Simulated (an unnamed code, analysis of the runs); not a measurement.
# Scatterers in a linear Bi chain, part 3 of 6

Which defect blocks the current most, and in which spin?

unnamed code; DFT RPBE, plane waves, PAW; relaxation of a chain's period (the session's first sound run).

So far. Step 3 (The perfect wire): At the computed energy nearest the Fermi level there are 3 channels a spin, and the thermal average gives 3.00 G₀. Step 4 (Relaxing the junction, 14 atoms, defect CC set into the …): The largest force component on a free atom ends at 0.027 eV/Å, under the limit of 0.03. The first C ends nearest to C at 1.26 Å and Bi at 2.13 Å.

## 5. Transmission between the leads, 14 atoms, defect CC set into the chain

This step: DFT RPBE, plane waves, PAW; transmission of a junction in a chain (unnamed code).

The cell is now read as a scatterer between two semi-infinite leads, named by two sites one period apart. The scattering states in its self-consistent potential are matched to the leads' states at each energy. One point across is taken, as for a wire in vacuum.

The input, input.yaml:

```yaml
crystal:
  lattice:
    - [7.5, 0.0, 0.0]
    - [0.0, 7.5, 0.0]
    - [0.0, 0.0, 37.3188671532]
  atoms:
    - { symbol: Bi, position: [0.5, 0.5, 0.0] }
    - { symbol: Bi, position: [0.5, 0.5, 0.077140755] }
    - { symbol: Bi, position: [0.5, 0.5, 0.15428151] }
    - { symbol: Bi, position: [0.5, 0.5, 0.231422266] }
    - { symbol: Bi, position: [0.5, 0.5, 0.3090325773] }
    - { symbol: Bi, position: [0.5, 0.5, 0.3837443852] }
    - { symbol: Bi, position: [0.5, 0.5, 0.464772804] }
    - { symbol: Bi, position: [0.5, 0.5, 0.6129886997] }
    - { symbol: Bi, position: [0.5, 0.5, 0.6939385215] }
    - { symbol: Bi, position: [0.5, 0.5, 0.768577734] }
    - { symbol: Bi, position: [0.5, 0.5, 0.84571849] }
    - { symbol: Bi, position: [0.5, 0.5, 0.922859245] }
    - { symbol: C, position: [0.5, 0.5, 0.5219636919] }
    - { symbol: C, position: [0.5, 0.5, 0.5558234152] }
kpoints:
  mp_grid: { grid: [1, 1, 4] }
scf:
  occupations: { method: fermi_dirac, width: 0.05 }
hamiltonian:
  xc: rpbe
output:
  transmission:
    e_range: [-2, 2]
    de: 0.035
    kmesh: [1, 1]
    reduced_basis: true
    leads: [[11, 0]]
  dos: { projected: true, e_range: [-4, 3] }
  write_potential: true
  write_density: true
  volumetric_format: npy
  elf: true
```

Started as:

```console
$ dft run input.yaml --threads 4 --pin off --max-ram 8192MiB --backend cpu --events-out ev --progress --plain --runs-dir out
```

Numbers of over 12 decimals in the logs are rounded to 6 here.

The program printed:

```text
[...]
Crystal: 14 atoms, lattice volume = 2099.186 Å³
Basis set: ecut = 420 eV, 41069 PW (Γ)
Bands: 113, of which v1, the nominal top of the filled ones, is band 94 counted from 1 (93 counted from 0)
Symmetry: 8 space group operations
[...]
k-points: 3 of 4 (time reversal used)
[...]
SCF iter   1: F=—  HF=-149433.800558 eV  |F-HF|=—  |Δ(HF+E_count)|=         —  Δρ=1.80e-3  dr2=1.68e-1  ethr=1.77e-3  ⟨swp⟩=6.7  Hψ=1271  notcnv=0  defer=2
[...]
SCF iter   8: F=-149433.800752 eV  HF=-149433.800752 eV  |F-HF|=1.82e-8  |Δ(HF+E_count)|=   7.21e-8  Δρ=8.39e-7  dr2=3.81e-8  ethr=5.32e-11  ⟨swp⟩=13.0  Hψ=1062  notcnv=0
SCF 1 converged in 8 iterations: F = -149433.800752 eV  dr2 = 3.81e-8
[...]
transmission: 47 of 282 steps passed
transmission: 94 of 282 steps passed
[...]
transmission: 282 of 282 steps passed
WARN: The output density's exchange-correlation potential varies sharply where the density is thin. Do not read a vacuum level from v_tot or v_xc, or from such a field of the output density. On a cell that repeats whose density bears no net charge and no dipole along the vacuum's axis use v_es (v_loc + v_h of the components); under efield.dipole_correction with no amplitude use v_es + v_field, which holds any externa [...]
SCF converged after 8 iterations
Free energy (F): -149433.800752 eV
[...]
Internal energy: -149433.705377 eV  (E = F + TS)
E sigma→0 (E₀):  -149433.753064 eV
Entropy (-TS):   -0.095375 eV (-6.813 meV/atom)
Fermi energy:    -1.522120 eV
[...]
--- Band table (eV) ---
  k-point 0: bands = [... 90 lower, -2.0440, -1.9753, -1.9753, -1.3451, -1.3451, -1.3310, -1.3310, -0.6487, ... 15 higher]
  k-point 1: bands = [... 90 lower, -1.9474, -1.8644, -1.8644, -1.5229, -1.5229, -1.1520, -1.1520, -0.7540, ... 15 higher]
  k-point 2: bands = [... 90 lower, -1.8527, -1.7041, -1.7041, -1.6962, -1.6962, -1.0163, -1.0163, -0.8799, ... 15 higher]
--- Transmission ---
  basis      : 497 plane waves across, 47 finite elements along
  points     : 1, standing for a mesh of 1 x 1
[...]
crystal 0  : Bi1, at the sites [11, 0], period 2.8788 Å, over 20.15 Å; its Hamiltonian steps by up to 36.1 meV: too much for a lead, lay more layers or, if its atoms are ordered, name the step of that order
[...]
filled         : 20.9 meV under the level at which it is neutral
    channels       : 3.000000e0 a spin
[...]
junction   : crystal 0 to crystal 0, 1.44 to 35.88 Å
    transmission   : 2.051164e0 a spin
    error estimate : 5.389954e-4 a spin from the reduction of the transverse basis, at the most 1.427756e-3 at 1.675000 eV
    conductance    : 2.8265e14 S/m² at 300 K (2.8266e14 on every other energy)
    error estimate : 0.0 % from the energy spacing and 0.0 % from band edges of the leads and from resonances (wavevectors taken as independent; lower de), 0.0 % from the reduction of the transverse basis, 0.1 % from the steps of its leads' Hamiltonians or their offsets (lay more layers), 0.0 % from the distance to neutral
    resistance     : 1.1180e-3 Ω µm² beyond half of each lead's own
```

Wall time 47 s (4 threads of Intel Xeon Platinum 8375C at 2.90GHz (Ice Lake), shared host); peak memory 2.9 GiB; 2.8 min of CPU time.

This step gave:

```yaml
energy_at_zero_smearing: -149433.7531 eV
transmission_at_the_energy_nearest_the_fermi_level_one_spin: 2.051
step_of_the_lead_s_hamiltonian: 36.1 meV
conductance_of_the_junction: 2.052 G₀
```

The transmission, one spin by energy, zero at the Fermi level:

energy (eV), transmission, one spin and a bar:
```
   -2.000       0.11 #
   -1.895       0.11 #
   -1.790       0.10 #
   -1.685       0.10 #
   -1.615       0.09 #
   -1.510       0.09 #
   -1.405       0.24 ###
   -1.300       0.28 ###
   -1.195       0.29 ####
   -1.090       0.35 ####
   -0.985       0.45 ######
   -0.915       0.54 #######
   -0.810       0.73 ##########
   -0.705       0.96 ##############
   -0.600       1.23 ##################
   -0.495       1.54 ######################
   -0.390       1.82 ###########################
   -0.285       2.00 #############################
   -0.215       2.05 ##############################
   -0.145       2.06 ##############################
   -0.110       2.06 ##############################
   -0.005       2.05 ##############################
    0.100       2.05 ##############################
    0.205       2.04 ##############################
    0.310       1.97 #############################
    0.415       1.82 ##########################
    0.485       1.69 #########################
    0.590       1.49 #####################
    0.695       1.30 ###################
    0.800       1.15 ################
    0.905       1.03 ###############
    1.010       0.94 #############
    1.115       0.87 ############
    1.185       0.83 ############
    1.290       0.78 ###########
    1.395       0.73 ##########
    1.500       0.67 #########
    1.605       0.59 ########
    1.710       0.47 ######
    1.815       0.19 ##
    1.885       0.06
```

The open channels of the lead, one spin by energy, zero at the Fermi level:

```
energy (eV)  open channels of the lead, one spin
     -2.000                                    1
     -1.895                                    1
     -1.790                                    1
     -1.685                                    1
     -1.615                                    1
     -1.510                                    1
     -1.405                                    3
     -1.300                                    3
     -1.195                                    3
     -1.090                                    3
     -0.985                                    3
     -0.915                                    3
     -0.810                                    3
     -0.705                                    3
     -0.600                                    3
     -0.495                                    3
     -0.390                                    3
     -0.285                                    3
     -0.215                                    3
     -0.110                                    3
     -0.005                                    3
      0.100                                    3
      0.205                                    3
      0.310                                    3
      0.415                                    3
      0.485                                    3
      0.590                                    3
      0.695                                    3
      0.800                                    3
      0.905                                    3
      1.010                                    3
      1.115                                    3
      1.185                                    3
      1.290                                    3
      1.395                                    3
      1.500                                    3
      1.605                                    3
      1.710                                    3
      1.815                                    3
      1.885                                    1
```

Projected DOS an atom over height of the atomic layer and energy from the Fermi level. Layers: Bi Bi Bi Bi Bi Bi Bi C C Bi Bi Bi Bi Bi (hydrogen named only where alone); broadened by a Gaussian of 0.15 eV, since few k-points sample the long cell.

Ten even steps from '0' (0.00 states/eV) to '9' (3.47 states/eV), each cell a mean:
```
22224310013321
33112420023211
22331430034133
22331230032133
22122140041121
22222140041222
22222240042222
33433350053334
33341340044143
32431430034134
55436620026534
77679610016976
33233200002332
00000000000000
00000000000000
00011000000110
00111018810110
00000019910000
11100001100001
11110000000011
00000000000000
00000000000000
```
Columns: height of the atomic layer (Å) from 0 to 34.4 (not evenly spaced); rows upwards: energy from the Fermi level (eV) from -3.98 to 1.47.

Valence density in the ca plane at fractional y = 0.500, with atoms of Bi and C within 0.2 Å of it. It is the smooth field of the valence electrons, not physical close to the nuclei.

Ten steps, logarithmic in the rise over the least value, from '0' (0.0 e/Å³) to '9' (7.6 e/Å³), each cell a mean:
```
00000000000000000000000000000000000000000000
00000000000000000000000000000000000000000000
00000000000000000000000000000000000000000000
00000000000000000000000000000000000000000000
00000000000000000000000000000000000000000000
11111111111111001111110000000000111111001111
22333221223332111233321122222211233322112333
34665432346653222466543344444433356643223566
46898643478975324689864556666654589874235789
47999744589986334799975666777665699985336899
47999743589986334799974566776655689974335899
35787533467764323578753455555543478753224677
23444322234443212344432223333222344432122344
11222111122221111122211111111111122221111222
00111000011110000011100000000000001100000111
00000000000000000000000000000000000000000000
00000000000000000000000000000000000000000000
00000000000000000000000000000000000000000000
00000000000000000000000000000000000000000000
00000000000000000000000000000000000000000000
```
Columns run along c (16.0 Å, from fractional 0.28 to 0.71 of the cell), rows up along a (7.5 Å). Atoms in or near the plane, at fractional coordinates: Bi at (0.31, 0.50), Bi at (0.38, 0.50), Bi at (0.46, 0.50), Bi at (0.61, 0.50), Bi at (0.69, 0.50), C at (0.52, 0.50), C at (0.56, 0.50).

Electrostatic potential energy in the ca plane at fractional y = 0.500, with atoms of Bi and C within 0.2 Å of it. With pseudopotentials it is smooth inside the atoms' cores, unlike the true potential.

Values in eV, 11 rows by 16 columns, each cell a mean:
```
  3   3   3   3   3   3   3   3   3   3   3   3   3   3   3   3
  3   3   3   3   3   3   3   3   3   3   3   3   3   3   3   3
  2   2   2   2   2   2   2   2   3   3   3   3   2   2   2   2
 -2  -6   0  -4  -5   1  -4  -5   1   2   2   0  -7  -2   0  -6
-27 -56  -8 -39 -45  -4 -37 -47 -10 -21 -24 -11 -59 -20  -9 -59
-46 -83 -13 -63 -71  -7 -60 -73 -24 -56 -61 -21 -88 -36 -16 -87
-17 -36  -5 -25 -29  -3 -24 -31  -4  -8 -10  -6 -39 -12  -5 -38
  0  -2   1  -1  -1   1  -1  -2   2   3   3   1  -2   0   1  -2
  2   2   3   2   2   3   2   2   3   3   3   3   2   2   3   2
  3   3   3   3   3   3   3   3   3   3   3   3   3   3   3   3
  3   3   3   3   3   3   3   3   3   3   3   3   3   3   3   3
```
Columns run along c (16.0 Å, from fractional 0.28 to 0.71 of the cell; values clipped at the 3rd and 97th percentile), rows up along a (7.5 Å). Atoms in or near the plane, at fractional coordinates: Bi at (0.31, 0.50), Bi at (0.38, 0.50), Bi at (0.46, 0.50), Bi at (0.61, 0.50), Bi at (0.69, 0.50), C at (0.52, 0.50), C at (0.56, 0.50).

ELF in the ca plane at fractional y = 0.500, with atoms of Bi and C within 0.2 Å of it. It is the smooth field of the valence electrons, not physical close to the nuclei.

Values, 11 rows by 16 columns, each cell a mean:
```
0.01 0.01 0.01 0.01 0.01 0.01 0.01 0.01 0.00 0.00 0.00 0.00 0.02 0.01 0.01 0.01
0.12 0.14 0.11 0.13 0.15 0.08 0.18 0.15 0.02 0.01 0.01 0.04 0.19 0.13 0.09 0.16
0.35 0.40 0.32 0.38 0.44 0.22 0.45 0.38 0.11 0.12 0.12 0.15 0.47 0.36 0.27 0.45
0.48 0.47 0.45 0.46 0.51 0.32 0.52 0.44 0.39 0.49 0.50 0.34 0.49 0.46 0.38 0.50
0.41 0.31 0.42 0.35 0.37 0.32 0.40 0.32 0.63 0.70 0.69 0.51 0.30 0.41 0.36 0.31
0.33 0.18 0.40 0.25 0.26 0.32 0.30 0.22 0.64 0.51 0.46 0.54 0.15 0.37 0.35 0.16
0.44 0.39 0.44 0.40 0.43 0.33 0.44 0.37 0.59 0.71 0.71 0.47 0.39 0.43 0.37 0.40
0.47 0.49 0.43 0.47 0.53 0.30 0.53 0.45 0.29 0.36 0.37 0.28 0.52 0.46 0.37 0.52
0.28 0.33 0.25 0.31 0.36 0.18 0.38 0.32 0.07 0.07 0.06 0.11 0.40 0.30 0.22 0.37
0.07 0.08 0.07 0.08 0.09 0.05 0.11 0.09 0.01 0.00 0.00 0.03 0.12 0.08 0.06 0.09
0.00 0.00 0.00 0.00 0.00 0.00 0.00 0.00 0.00 0.00 0.00 0.00 0.00 0.00 0.00 0.00
```
Columns run along c (16.0 Å, from fractional 0.28 to 0.71 of the cell), rows up along a (7.5 Å). Atoms in or near the plane, at fractional coordinates: Bi at (0.31, 0.50), Bi at (0.38, 0.50), Bi at (0.46, 0.50), Bi at (0.61, 0.50), Bi at (0.69, 0.50), C at (0.52, 0.50), C at (0.56, 0.50).

By hand: the program gives 2.8265 × 10^14 S/m² over the cell's cross-section of 56.25 Å² = 5.625 × 10^-19 m², so one cell conducts 1.590 × 10^-4 S. Divided by G0 = 2e²/h = 7.748 × 10^-5 S this is 2.05 G0, a resistance of 6.29 kΩ.

The conductance is 2.05 G₀, with 3 channels a spin open in the lead. The lead's Hamiltonian steps by 36.1 meV, which the program calls too much for a lead.

## 6. Conductance and thermopower from T(E), 14 atoms

This step: Landauer integrals over the computed T(E), interpolated linearly between its energies (analysis of the runs above).

Conductance and thermopower are moments of T(E) over the thermal window; sliding the window along E stands for a gate that leaves T(E) rigid.

This step gave:

| Item | Value |
| --- | --- |
| conductance at 300 K, interpolated from T(E) | 2.052 G₀ |
| thermopower at 300 K | 0.02720 μV/K |
| Lorenz number over L0 | 0.9998 |

T(E) held rigid; rough near sharp steps of T(E). Table of conductance at 300 K by shift of the leads' level:

shift of the leads' level (eV), conductance at 300 K (G₀) and a bar:
```
    -1.65       0.10 
    -1.55       0.10 
    -1.40       0.22 ##
    -1.30       0.27 ###
    -1.20       0.30 ###
    -1.10       0.35 ####
    -0.95       0.50 ######
    -0.85       0.66 #########
    -0.75       0.86 ############
    -0.65       1.10 ###############
    -0.50       1.53 ######################
    -0.40       1.79 ##########################
    -0.30       1.97 #############################
    -0.15       2.05 ##############################
    -0.05       2.05 ##############################
     0.05       2.05 ##############################
     0.15       2.05 ##############################
     0.30       1.97 #############################
     0.40       1.84 ###########################
     0.50       1.66 ########################
     0.65       1.38 ####################
     0.75       1.22 #################
     0.85       1.09 ###############
     0.95       0.99 ##############
     1.10       0.88 ############
     1.20       0.83 ###########
     1.30       0.78 ##########
     1.40       0.72 ##########
     1.55       0.63 ########
     1.65       0.54 #######
```

T(E) held rigid; rough near sharp steps of T(E). Thermopower at 300 K against shift of the leads' level:

shift of the leads' level (eV), thermopower at 300 K (μV/K) and a bar from the least value:
```
     -1.6       -0.3 ######################
     -1.4      -31.4 
     -1.2       -8.2 ################
     -1.0      -19.0 #########
     -0.8      -19.6 ########
     -0.6      -16.6 ##########
     -0.4       -9.3 ################
     -0.2       -1.3 #####################
      0.0        0.0 ######################
      0.2        1.3 #######################
      0.4        6.3 ##########################
      0.6        9.2 #############################
      0.8        8.2 ############################
      1.0        5.9 ##########################
      1.2        4.7 #########################
      1.4        5.6 ##########################
      1.6       11.3 ##############################
```

The two levels move by half the bias each and T(E) is held rigid. The current from the zero-bias T(E) by bias:

```
bias (V)  current from the zero-bias T(E) (μA)
   0.000                                     0
   0.100                                  15.9
   0.200                                  31.8
   0.300                                  47.7
   0.400                                  63.6
   0.500                                  79.3
   0.600                                  94.7
   0.700                                   110
   0.800                                   124
   0.900                                   138
   1.000                                   151
   1.100                                   163
   1.200                                   174
   1.300                                   184
   1.400                                   193
   1.500                                   201
   1.600                                   209
   1.700                                   216
   1.800                                   222
   1.900                                   228
   2.000                                   234
```

By hand, Mott's formula: S = −(π²k²T/3e) d ln T/dE, and π²k²T/3e = 7.33 μV/K × eV at 300 K. The computed T is 2.05 at -0.075 eV and 2.05 at +0.065 eV, so d ln T/dE ≈ -0.00410 per eV and S ≈ 0.0301 μV/K, against 0.0272 from the integrals.

The thermopower is 0.0272 μV/K. The Lorenz ratio is 1.00, where the Wiedemann-Franz law gives 1. Moving the level by up to 0.1 eV either way gives -0.0050 to 0.14 μV/K.

[end of part 3 of 6]

[Logs are printed without paths, hosts, clocks, repeated set-up lines and the standing remarks that a program may print on its own settings, such as how far it seeks lower states.]

[Hosts, paths, dates, database ids (printed as entryN), source tags and the programs' standing remarks are cut or masked in the printed files.]
